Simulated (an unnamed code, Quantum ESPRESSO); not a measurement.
**Quantum ESPRESSO and the unnamed code on the carriers of Ba2SO (invented, CuAu-ordered zincblende type)**

How far can the band-edge numbers of Ba2SO (invented, CuAu-ordered zincblende type) be trusted? Compute them twice, with different programs.

Calculated with Quantum ESPRESSO 7.5 and the unnamed code; DFT PBE, scalar-relativistic, plane waves, GBRV ultrasoft pseudopotentials, in the first sound run; inputs show where later runs differ.

## Step 1: Starting point

It takes space group P-4m2 (No. 115, tetragonal). Conventional cell: a = 4.584 Å, b = 4.584 Å, c = 6.472 Å, α = 90.00°, β = 90.00°, γ = 90.00°. Nearest to O lie 4 Ba at 2.64 Å. S has 4 Ba at 3.00 Å nearest. Nearest to Ba lie 2 O at 2.64 Å and 2 S at 3.00 Å. Farther neighbours and most contacts between anions are not listed.

## Step 2: Ground state, Quantum ESPRESSO

The self-consistent density of the unstrained cell, on which its band runs build.

File scf.in:

```
&control
   calculation = 'scf'
   prefix = 'x'
   outdir = './tmp'
   pseudo_dir = './pseudo'
   tprnfor = .true.
   tstress = .true.
/
&system
   ibrav = 0
   nat = 4
   ntyp = 3
   ecutwfc = 45.0
   ecutrho = 270.0
   occupations = 'fixed'
   nbnd = 18
/
&electrons
   conv_thr = 1.0d-12
   mixing_beta = 0.7
   electron_maxstep = 100
/
ATOMIC_SPECIES
 O      15.9990  O.upf
 S      32.0600  S.upf
 Ba    137.3270  Ba.upf
CELL_PARAMETERS angstrom
     4.584309580    0.000000000    0.000000000
     0.000000000    4.584309580    0.000000000
     0.000000000    0.000000000    6.472043862
ATOMIC_POSITIONS crystal
 O      0.000000000   0.000000000   0.000000000
 S      0.500000000   0.500000000   0.500000000
 Ba     0.000000000   0.500000000   0.201868694
 Ba     0.500000000   0.000000000   0.798131306
K_POINTS automatic
 6 6 4 0 0 0
```

The run is started by

```bash
$ OMP_NUM_THREADS=1 mpirun -n 4 pw.x -nk 4 -in scf.in > scf.out
```

What it wrote:

```text
Program PWSCF v.7.5

     This program is part of the open-source Quantum ESPRESSO suite
     for quantum simulation of materials; please cite
         "P. Giannozzi et al., J. Phys.:Condens. Matter 21 395502 (2009);
         "P. Giannozzi et al., J. Phys.:Condens. Matter 29 465901 (2017);
         "P. Giannozzi et al., J. Chem. Phys. 152 154105 (2020);
     in publications or presentations arising from this work. More details at

     Message from routine setup:
     using ibrav=0 with symmetry is DISCOURAGED, use correct ibrav instead

     G-vector sticks info
     --------------------
     sticks:   dense  smooth     PW     G-vecs:    dense   smooth      PW
     Sum        1609    1085    317                68759    37465    5977

     Using Slab Decomposition

     bravais-lattice index     =            0
     lattice parameter (alat)  =       8.6631  a.u.
     unit-cell volume          =     917.8800 (a.u.)^3
     number of atoms/cell      =            4
     number of atomic types    =            3
     number of electrons       =        32.00
     number of Kohn-Sham states=           18
     kinetic-energy cutoff     =      45.0000  Ry
     charge density cutoff     =     270.0000  Ry
     scf convergence threshold =      1.0E-12
     mixing beta               =       0.7000
     number of iterations used =            8  plain     mixing
     Exchange-correlation= SLA  PW   PBE  PBE
                           (   1   4   3   4   0   0   0)

     celldm(1)=   8.663090  celldm(2)=   0.000000  celldm(3)=   0.000000
     celldm(4)=   0.000000  celldm(5)=   0.000000  celldm(6)=   0.000000

     crystal axes: (cart. coord. in units of alat)
               a(1) = (   1.000000   0.000000   0.000000 )
               a(2) = (   0.000000   1.000000   0.000000 )
               a(3) = (   0.000000   0.000000   1.411782 )

     reciprocal axes: (cart. coord. in units 2 pi/alat)
               b(1) = (  1.000000  0.000000  0.000000 )
               b(2) = (  0.000000  1.000000  0.000000 )
               b(3) = (  0.000000  0.000000  0.708325 )

     PseudoPot. # 1 for O  read from file:
     ./pseudo/O.upf
     Pseudo is Ultrasoft + core correction, Zval =  6.0
     Using radial grid of  737 points,  5 beta functions with:
                l(1) =   0
                l(2) =   0
                l(3) =   1
                l(4) =   1
                l(5) =   2
     Q(r) pseudized with  8 coefficients,  rinner =    0.900   0.900   0.900
                                                       0.900   0.900

     PseudoPot. # 2 for S  read from file:
     ./pseudo/S.upf
     Pseudo is Ultrasoft + core correction, Zval =  6.0
     Using radial grid of  907 points,  6 beta functions with:
                l(1) =   0
                l(2) =   0
                l(3) =   1
                l(4) =   1
                l(5) =   2
                l(6) =   2
     Q(r) pseudized with  8 coefficients,  rinner =    1.300   1.300   1.300
                                                       1.300   1.300

     PseudoPot. # 3 for Ba read from file:
     ./pseudo/Ba.upf
     Pseudo is Ultrasoft + core correction, Zval = 10.0
     Using radial grid of  907 points,  7 beta functions with:
                l(1) =   0
                l(2) =   0
                l(3) =   1
                l(4) =   1
                l(5) =   2
                l(6) =   2
                l(7) =   3
     Q(r) pseudized with  6 coefficients,  rinner =    1.700   1.700   1.700
                                                       1.700   1.700   1.700
                                                       1.700

     atomic species   valence    mass     pseudopotential
     O                 6.00    15.99900     O ( 1.00)
     S                 6.00    32.06000     S ( 1.00)
     Ba               10.00   137.32700     Ba( 1.00)

      8 Sym. Ops. (no inversion) found

   Cartesian axes

     site n.     atom                  positions (alat units)
         1        O      tau(   1) = (   0.0000000   0.0000000   0.0000000  )
         2        S      tau(   2) = (   0.5000000   0.5000000   0.7058908  )
         3        Ba     tau(   3) = (   0.0000000   0.5000000   0.2849945  )
         4        Ba     tau(   4) = (   0.5000000   0.0000000   1.1267871  )

     number of k points=    30
                       cart. coord. in units 2pi/alat
        k(    1) = (   0.0000000   0.0000000   0.0000000), wk =   0.0138889
        k(    2) = (   0.0000000   0.0000000   0.1770812), wk =   0.0277778
        k(    3) = (   0.0000000   0.0000000  -0.3541624), wk =   0.0138889
        k(    4) = (   0.0000000   0.1666667   0.0000000), wk =   0.0555556
        k(    5) = (   0.0000000   0.1666667   0.1770812), wk =   0.1111111
        k(    6) = (   0.0000000   0.1666667  -0.3541624), wk =   0.0555556
        k(    7) = (   0.0000000   0.3333333   0.0000000), wk =   0.0555556
        k(    8) = (   0.0000000   0.3333333   0.1770812), wk =   0.1111111
        k(    9) = (   0.0000000   0.3333333  -0.3541624), wk =   0.0555556
        k(   10) = (   0.0000000  -0.5000000   0.0000000), wk =   0.0277778
        k(   11) = (   0.0000000  -0.5000000   0.1770812), wk =   0.0555556
        k(   12) = (   0.0000000  -0.5000000  -0.3541624), wk =   0.0277778
        k(   13) = (   0.1666667   0.1666667   0.0000000), wk =   0.0555556
        k(   14) = (   0.1666667   0.1666667   0.1770812), wk =   0.1111111
        k(   15) = (   0.1666667   0.1666667  -0.3541624), wk =   0.0555556
        k(   16) = (   0.1666667   0.3333333   0.0000000), wk =   0.1111111
[...]
k(   23) = (   0.3333333   0.3333333   0.1770812), wk =   0.1111111
        k(   24) = (   0.3333333   0.3333333  -0.3541624), wk =   0.0555556
        k(   25) = (   0.3333333  -0.5000000   0.0000000), wk =   0.0555556
        k(   26) = (   0.3333333  -0.5000000   0.1770812), wk =   0.1111111
        k(   27) = (   0.3333333  -0.5000000  -0.3541624), wk =   0.0555556
        k(   28) = (  -0.5000000  -0.5000000   0.0000000), wk =   0.0138889
        k(   29) = (  -0.5000000  -0.5000000   0.1770812), wk =   0.0277778
        k(   30) = (  -0.5000000  -0.5000000  -0.3541624), wk =   0.0138889

     Dense  grid:    68759 G-vectors     FFT dimensions: (  45,  45,  64)

     Smooth grid:    37465 G-vectors     FFT dimensions: (  40,  40,  54)

     Check: negative core charge=   -0.000001

     Initial potential from superposition of free atoms

     starting charge      31.9700, renormalised to      32.0000

     negative rho (up, down):  1.882E-01 0.000E+00
     Starting wfcs are   34 randomized atomic wfcs

[...]
total energy              =    -197.43380201 Ry
     estimated scf accuracy    <       0.00000034 Ry

     iteration # 12     ecut=    45.00 Ry     beta= 0.70
     Davidson diagonalization with overlap
     ethr =  1.06E-09,  avg # of iterations =  3.3

     negative rho (up, down):  1.697E-01 0.000E+00

     total energy              =    -197.43380207 Ry
     estimated scf accuracy    <          4.4E-09 Ry

     iteration # 13     ecut=    45.00 Ry     beta= 0.70
     Davidson diagonalization with overlap
     ethr =  1.38E-11,  avg # of iterations =  4.9

     negative rho (up, down):  1.697E-01 0.000E+00

     total energy              =    -197.43380207 Ry
     estimated scf accuracy    <          4.2E-09 Ry

     iteration # 14     ecut=    45.00 Ry     beta= 0.70
     Davidson diagonalization with overlap
     ethr =  1.30E-11,  avg # of iterations =  2.4

     negative rho (up, down):  1.697E-01 0.000E+00

     total energy              =    -197.43380207 Ry
     estimated scf accuracy    <          8.2E-10 Ry

     iteration # 15     ecut=    45.00 Ry     beta= 0.70
     Davidson diagonalization with overlap
     ethr =  2.56E-12,  avg # of iterations =  3.3

     negative rho (up, down):  1.697E-01 0.000E+00

     total energy              =    -197.43380207 Ry
     estimated scf accuracy    <          1.5E-11 Ry

     iteration # 16     ecut=    45.00 Ry     beta= 0.70
     Davidson diagonalization with overlap
     ethr =  1.00E-13,  avg # of iterations =  3.5

     negative rho (up, down):  1.697E-01 0.000E+00

     total energy              =    -197.43380207 Ry
     estimated scf accuracy    <          8.7E-12 Ry

     iteration # 17     ecut=    45.00 Ry     beta= 0.70
     Davidson diagonalization with overlap
     ethr =  1.00E-13,  avg # of iterations =  2.0

     negative rho (up, down):  1.697E-01 0.000E+00

     End of self-consistent calculation

          k = 0.0000 0.0000 0.0000 (  4679 PWs)   bands (ev):

   -21.2474 -21.1472 -10.3601  -6.9374  -6.6232  -6.6232  -6.3317  -6.2447
    -6.2447  -4.7370   3.3436   3.6635   3.7282   3.7282   4.5945   4.5945
     6.7990   8.0315

          k = 0.0000 0.0000 0.1771 (  4690 PWs)   bands (ev):

   -21.2428 -21.1519 -10.3548  -6.9974  -6.6100  -6.6100  -6.3005  -6.2596
    -6.2596  -4.6925   3.2775   3.5500   3.8315   3.8315   4.4564   4.4564
     7.3126   8.1020

          k = 0.0000 0.0000-0.3542 (  4666 PWs)   bands (ev):

   -21.2377 -21.1572 -10.3495  -7.0512  -6.5957  -6.5957  -6.2757  -6.2757
    -6.2752  -4.6480   3.1719   3.4991   4.0272   4.0272   4.2271   4.2271
     7.9776   8.4450

          k = 0.0000 0.1667 0.0000 (  4673 PWs)   bands (ev):

   -21.2367 -21.1498 -10.4103  -7.0045  -6.7135  -6.6030  -6.3400  -6.2549
    -6.1324  -4.6796   3.3787   3.7293   3.7635   3.7792   4.4780   4.5233
     7.1213   8.2262

          k = 0.0000 0.1667 0.1771 (  4675 PWs)   bands (ev):

   -21.2327 -21.1538 -10.4070  -7.0991  -6.6213  -6.5922  -6.3449  -6.2670
    -6.1292  -4.6698   3.3852   3.6141   3.8454   3.8732   4.3640   4.4006
     7.5212   8.3762

          k = 0.0000 0.1667-0.3542 (  4686 PWs)   bands (ev):

   -21.2282 -21.1584 -10.4037  -7.1675  -6.5804  -6.5411  -6.3710  -6.2798
    -6.1190  -4.6597   3.3447   3.5781   3.9932   4.0457   4.1509   4.2135
     8.2134   8.3469

          k = 0.0000 0.3333 0.0000 (  4650 PWs)   bands (ev):

   -21.2102 -21.1597 -10.5093  -7.1466  -6.7885  -6.5573  -6.3741  -6.2808
    -5.9633  -4.5990   3.4694   3.8520   3.8530   3.9520   4.2363   4.3642
     7.6193   8.9574

          k = 0.0000 0.3333 0.1771 (  4686 PWs)   bands (ev):

   -21.2079 -21.1620 -10.5095  -7.2730  -6.6171  -6.5525  -6.3650  -6.2855
    -5.9757  -4.6514   3.5748   3.8040   3.8799   3.9692   4.2060   4.2817
     7.8170   8.9787

          k = 0.0000 0.3333-0.3542 (  4694 PWs)   bands (ev):

[...]
8.0622   8.9088

          k = 0.0000-0.5000 0.0000 (  4674 PWs)   bands (ev):

[...]
7.9930   8.9471

          k = 0.0000-0.5000 0.1771 (  4706 PWs)   bands (ev):

[...]
8.0084   9.3073

          k = 0.0000-0.5000-0.3542 (  4712 PWs)   bands (ev):

[...]
7.9905   9.4562

          k = 0.1667 0.1667 0.0000 (  4669 PWs)   bands (ev):

[...]
7.3646   8.4146

          k = 0.1667 0.1667 0.1771 (  4677 PWs)   bands (ev):

[...]
7.6806   8.6116

          k = 0.1667 0.1667-0.3542 (  4694 PWs)   bands (ev):

[...]
k = 0.1667 0.3333 0.0000 (  4664 PWs)   bands (ev):

[...]
k = 0.1667 0.3333 0.1771 (  4683 PWs)   bands (ev):

[...]
k = 0.1667 0.3333-0.3542 (  4694 PWs)   bands (ev):

[...]
k = 0.1667-0.5000 0.0000 (  4684 PWs)   bands (ev):

[...]
k = 0.1667-0.5000 0.1771 (  4684 PWs)   bands (ev):

[...]
k = 0.1667-0.5000-0.3542 (  4684 PWs)   bands (ev):

[...]
k = 0.3333 0.3333 0.0000 (  4695 PWs)   bands (ev):

[...]
k = 0.3333 0.3333 0.1771 (  4670 PWs)   bands (ev):

[...]
7.7894   8.6885

          k = 0.3333 0.3333-0.3542 (  4666 PWs)   bands (ev):

[...]
7.8669   8.9111

          k = 0.3333-0.5000 0.0000 (  4682 PWs)   bands (ev):

[...]
7.8958   8.5069

          k = 0.3333-0.5000 0.1771 (  4680 PWs)   bands (ev):

[...]
7.8830   8.5528

          k = 0.3333-0.5000-0.3542 (  4672 PWs)   bands (ev):

   -21.1689 -21.1674 -10.6979  -7.3253  -6.8748  -6.5533  -6.5000  -6.3045
    -5.6093  -4.5383   3.7930   3.8745   3.9755   3.9777   4.2164   4.5336
     7.8782   8.7132

          k =-0.5000-0.5000 0.0000 (  4692 PWs)   bands (ev):

   -21.1640 -21.1640 -10.7446  -7.5060  -6.6142  -6.5433  -6.5433  -6.3054
    -5.5725  -4.6280   3.3072   3.3072   4.2631   4.4222   4.4222   4.6514
     8.0210   8.3624

          k =-0.5000-0.5000 0.1771 (  4692 PWs)   bands (ev):

   -21.1640 -21.1640 -10.7436  -7.4273  -6.7511  -6.5471  -6.5471  -6.3242
    -5.5532  -4.5560   3.4857   3.4857   4.2511   4.2898   4.2898   4.6520
     8.0056   8.4047

          k =-0.5000-0.5000-0.3542 (  4656 PWs)   bands (ev):

   -21.1639 -21.1639 -10.7427  -7.3052  -6.9267  -6.5509  -6.5509  -6.3421
    -5.5348  -4.4887   3.8330   3.8330   3.9884   3.9884   4.2389   4.6526
     7.9915   8.5435

     highest occupied, lowest unoccupied level (ev):     4.6526    6.7990

!    total energy              =    -197.43380207 Ry
     estimated scf accuracy    <          3.8E-13 Ry

     The total energy is the sum of the following terms:
     one-electron contribution =     -46.43667287 Ry
     hartree contribution      =      36.33025943 Ry
     xc contribution           =     -71.38481124 Ry
     ewald contribution        =    -115.94257739 Ry

     convergence has been achieved in  17 iterations

     negative rho (up, down):  1.697E-01 0.000E+00

     Forces acting on atoms (cartesian axes, Ry/au):

     atom    1 type  1   force =     0.00000000    0.00000000    0.00000000
     atom    2 type  2   force =     0.00000000    0.00000000    0.00000000
     atom    3 type  3   force =     0.00000000    0.00000000    0.00001816
     atom    4 type  3   force =     0.00000000    0.00000000   -0.00001816

     Total force =     0.000026     Total SCF correction =     0.000001

     Computing stress (Cartesian axis) and pressure

     negative rho (up, down):  1.697E-01 0.000E+00
          total   stress  (Ry/bohr**3)                   (kbar)     P=        0.13
   0.00000085   0.00000000   0.00000000            0.13        0.00        0.00
   0.00000000   0.00000085   0.00000000            0.00        0.13        0.00
   0.00000000   0.00000000   0.00000100            0.00        0.00        0.15

     Writing all to output data dir ./tmp/x.save/ :
     XML data file, charge density, pseudopotentials, collected wavefunctions

   JOB DONE.
```

Elapsed: 29 s, on 4 MPI ranks of Arm Neoverse V2, shared host; peak memory 0.21 GiB.

This step gave:

| Property | Result |
| --- | --- |
| free energy | -2686.2237 eV |
| energy per atom | -671.5559 eV |
| volume per atom | 34.00 Å³ |
| pressure | 0.01367 GPa |
| gap on the ground-state mesh | 2.146 eV |

At this level the gap is 2.15 eV on the k-mesh of the self-consistent run, which can miss the band edges.

(Continued in part 2 of 5.)

[Launcher and loader lines and one remark on files are left out of these logs.]

[Logs are printed without paths, hosts, clocks, repeated set-up lines and the standing remarks that a program may print on its own settings, such as how far it seeks lower states.]

[Hosts, paths, dates, database ids (printed as entryN), source tags and the programs' standing remarks are cut or masked in the printed files.]
